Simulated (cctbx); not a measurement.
# What is wrong with this refinement?

Cell a = 6.1610 Å, b = 3.6030 Å, c = 31.6030 Å, α = 90.00°, β = 90.51°, γ = 90.00°; space group Cm (no. 8).

Simulated single-crystal data (cctbx): Mo Kα, λ = 0.71073 Å, to d = 0.8 Å, 95 % of the full sphere, strongest reflection 20000 counts, noise from counting, a 3 % proportional error and a noise floor of 15 counts (s.d.); no absorption.

An isotropic refinement with weights 1/σ² prints:

```text
Rint 0.025, 1668 unique reflections to 0.80 A
cycle     R1     wR2    GooF  max shift (A)
   1  0.5878  0.8718  18.296   0.10294
  10  0.1787  0.4008   8.412   0.04157
final R1 0.1416 wR2 0.3277 GooF 6.877  parameters 27  data/parameter 61.8
atom        x        y        z      Ueq    occ   su(xyz)  su(Uiso or U11)
Hf1    0.63618  0.00000  0.57203   0.0174  1.000  0.00047  0.0009
Te1    0.63560  0.00000  0.28371   0.0202  1.000  0.00083  0.0013
Te2    0.30907  0.00000  0.62994   0.0147  1.000  0.00079  0.0011
Te3    0.31939  0.00000  0.16510   0.0171  1.000  0.00076  0.0012
Te4    0.31143  0.00000  0.51650   0.0284  1.000  0.00097  0.0014
Te5    0.31078  0.00000  0.05343   0.0211  1.000  0.00082  0.0012
Te6    0.64828  0.00000  0.39890   0.0195  1.000  0.00078  0.0013
Mo1    0.35450  0.00000  0.34024   0.0397  1.000  0.00151  0.0025
Mo2    0.65734  0.00000  0.10970   0.0174  1.000  0.00104  0.0016
difference map: max 37.94 min -22.15 rms 1.58
Q1    0.2921  0.0000  0.3402    2   40.18  0.38 A from Mo1
Q2    0.2759  0.0000  0.5160    2   24.43  0.22 A from Te4
Q3    0.1794  0.5000  0.2863    2   19.07  0.28 A from Te1
Q4    0.1455  0.5000  0.1102    2   16.15  0.07 A from Mo2
Q5    0.1666  0.5000  0.3985    2   15.06  0.11 A from Te6
Q6    0.9892  0.0000  0.6307    2   13.51  1.97 A from Te2
```

**Question.** Can this result stand? If not, what is the likely fault?

Mend it. The fault: start far from the minimum. Against the right model at the same level, R1 goes from 0.0259 to 0.1416 and GooF from 1.21 to 6.88, U of Te4 swells from 0.0170 to 0.0284 Å², U of Te5 swells from 0.0148 to 0.0211 Å², U of Te2 shrinks from 0.0208 to 0.0147 Å² and the top difference peak, 40.2 e/Å³, lies 0.38 Å from Mo1. Least squares finds the nearest minimum, not the best. The fit had not settled when the cycles ran out.

The compound is HfTe6Mo2. The right model at the same level gives:

```text
Rint 0.025, 1668 unique reflections to 0.80 A
cycle     R1     wR2    GooF  max shift (A)
   1  0.0953  0.2216   4.651   0.08746
   3  0.0259  0.0577   1.210   0.00001
final R1 0.0259 wR2 0.0577 GooF 1.210  parameters 27  data/parameter 61.8
atom        x        y        z      Ueq    occ   su(xyz)  su(Uiso or U11)
Hf1    0.65984  0.00000  0.57734   0.0208  1.000  0.00009  0.0002
Te1    0.66662  0.00000  0.28907   0.0219  1.000  0.00015  0.0003
Te2    0.33316  0.00000  0.63548   0.0208  1.000  0.00016  0.0002
Te3    0.34724  0.00000  0.17053   0.0174  1.000  0.00015  0.0002
Te4    0.32555  0.00000  0.52184   0.0170  1.000  0.00015  0.0002
Te5    0.33956  0.00000  0.05917   0.0148  1.000  0.00014  0.0002
Te6    0.67147  0.00000  0.40462   0.0240  1.000  0.00015  0.0003
Mo1    0.33101  0.00000  0.34565   0.0214  1.000  0.00026  0.0003
Mo2    0.67330  0.00000  0.11505   0.0160  1.000  0.00018  0.0003
difference map: max 1.55 min -1.75 rms 0.24
Q1    0.1370  0.5000  0.3899    2    1.59  0.51 A from Te6
Q2    0.2231  0.5000  0.4186    2    1.56  0.54 A from Te6
Q3    0.2501  0.5000  0.1098    2    1.32  0.50 A from Mo2
Q4    0.4790  0.5000  0.7980    2    1.14  -1.00 A from Mo2
Q5    0.1251  0.3706  0.5826    4    1.12  0.54 A from Hf1
Q6    0.0960  0.5000  0.4455    2    1.11  1.38 A from Te6
```

The model was made for the exercise: a known structure type with other elements put in, its volume estimated, not relaxed; displacement parameters are assumed.

Run times and hardware (cctbx, HfTe6Mo2), all on 1 thread of Arm Neoverse N1, shared host:

| run | wall time |
| --- | --- |
| refinement | 0.62 s |
| refinement (altered settings) | 0.95 s |

[Middle refinement cycles are left out of these outputs.]

[Logs are printed without paths, hosts, clocks, repeated set-up lines and the standing remarks that a program may print on its own settings, such as how far it seeks lower states.]
